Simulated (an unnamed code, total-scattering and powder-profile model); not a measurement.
# Local structure from G(r)

The sample is crystalline AlZnSi. Simulated PDF in the usual small-box form: Gaussian pair peaks weighted by bi bj/⟨b⟩² (atomic numbers for X-rays), the baseline −4πρ₀r, resolution damping and a Fourier cut at Qmax. Settings: X-ray weights (bi = Z), Uiso Zn 0.0085, Si 0.0104, Al 0.0119 Å², Qmax 30 Å⁻¹, Qdamp 0.045 Å⁻¹, Qbroad 0.01 Å⁻¹, δ₂ 2 Å², r up to 12.0 Å.

r in Å, G in Å⁻²: 0.90 -0.7, 1.00 -0.8, 1.10 -0.9, 1.20 -0.9, 1.30 -1.0, 1.40 -1.1, 1.50 -1.2, 1.60 -1.3, 1.70 -1.3, 1.80 -1.4, 1.90 -1.5, 2.00 -1.6, 2.10 -1.6, 2.20 -1.7, 2.30 -1.6, 2.40 -1.2, 2.50 -0.7, 2.60 -0.2, 2.70 1.9, 2.80 7.0, 2.90 10.1, 3.00 6.6, 3.10 1.0, 3.20 -1.8, 3.30 -2.5, 3.40 -2.6, 3.50 -2.6, 3.60 -2.4, 3.70 -1.8, 3.80 -1.5, 3.90 -1.8, 4.00 -2.4, 4.10 -2.7, 4.20 -1.9, 4.30 0.1, 4.40 1.4, 4.50 0.2, 4.60 -1.9, 4.70 -2.5, 4.80 -1.1, 4.90 1.4, 5.00 3.6, 5.10 6.1, 5.20 9.2, 5.30 8.4, 5.40 3.2, 5.50 -1.2, 5.60 -2.5, 5.70 -2.5, 5.80 -2.7, 5.90 -3.3, 6.00 -3.8, 6.10 -3.9, 6.20 -3.8, 6.30 -3.8, 6.40 -3.5, 6.50 -2.1, 6.60 0.2, 6.70 2.3, 6.80 3.7, 6.90 3.5, 7.00 1.9, 7.10 1.5, 7.20 1.9, 7.30 0.9, 7.40 -0.1, 7.50 0.5, 7.60 1.0, 7.70 0.0, 7.80 -0.5, 7.90 1.1, 8.00 2.8, 8.10 2.4, 8.20 -0.2, 8.30 -3.2, 8.40 -4.7, 8.50 -4.5, 8.60 -2.9, 8.70 -0.7, 8.80 0.0, 8.90 -1.4, 9.00 -2.7, 9.10 -1.0, 9.20 2.5, 9.30 4.2, 9.40 3.7, 9.50 3.7, 9.60 3.8, 9.70 2.6, 9.80 0.7, 9.90 -1.0, 10.00 -1.0, 10.10 0.4, 10.20 1.2, 10.30 0.6, 10.40 -0.6, 10.50 -2.0, 10.60 -3.6, 10.70 -4.8, 10.80 -4.8, 10.90 -3.6, 11.00 -1.6, 11.10 0.3, 11.20 0.7, 11.30 0.0, 11.40 0.3, 11.50 1.7, 11.60 2.5, 11.70 2.0, 11.80 2.2

Q: Which pairs make the first peaks, at what distances and how many?

| maximum (Å) | G (Å⁻²) | heaviest pairs near it |
| --- | --- | --- |
| 2.90 | 10.1 | Zn–Si 2.914 Å, 6 per Zn on average; Zn–Al 2.914 Å, 6 per Zn on average; Zn–Zn 2.845 Å, 2 per Zn on average |
| 3.80 | -1.5 | Si–Al 3.816 Å, 6 per Si on average |

Weights bi bj/⟨b⟩² an atom pair: Zn–Zn 2.49, Zn–Si 1.16, Zn–Al 1.08, Si–Si 0.54, Si–Al 0.50, Al–Al 0.47.

Further pairs under 3.3 Å, not among the heaviest above: Si–Al 2.543 Å, 3 per Si; Si–Si 2.845 Å, 2 per Si; Al–Al 2.845 Å, 2 per Al.

Some elements scatter nearly alike (Si and Al), so their split among the neighbours comes from the model, not from G(r).

Below the shortest distance G follows −4πρ₀r with ρ₀ = 0.0628 Å⁻³, a slope of -0.789 Å⁻³. The cut at Qmax adds ripples of period 2π/Qmax = 0.21 Å.

The structure:

Space group P-6m2 (no. 187), a = 4.4047 Å, c = 2.8446 Å.

| site | atom | x | y | z |
| --- | --- | --- | --- | --- |
| 1a | Zn | 0 | 0 | 0 |
| 1d | Si | 1/3 | 2/3 | 1/2 |
| 1f | Al | 2/3 | 1/3 | 1/2 |

The structure is made up (other elements in a known structure type) and was relaxed with DFT (PBEsol) in that symmetry; it need not be stable.

Cost of the run (unnamed code, cell relaxation, PBEsol, AlZnSi, 3 atoms, k-mesh 9×9×7, cutoff 420 eV): 28 s of wall time on 4 threads of Intel Xeon Platinum 8259CL at 2.50GHz (Skylake/Cascade Lake), shared host.

[A formula made up here can match a known compound.]
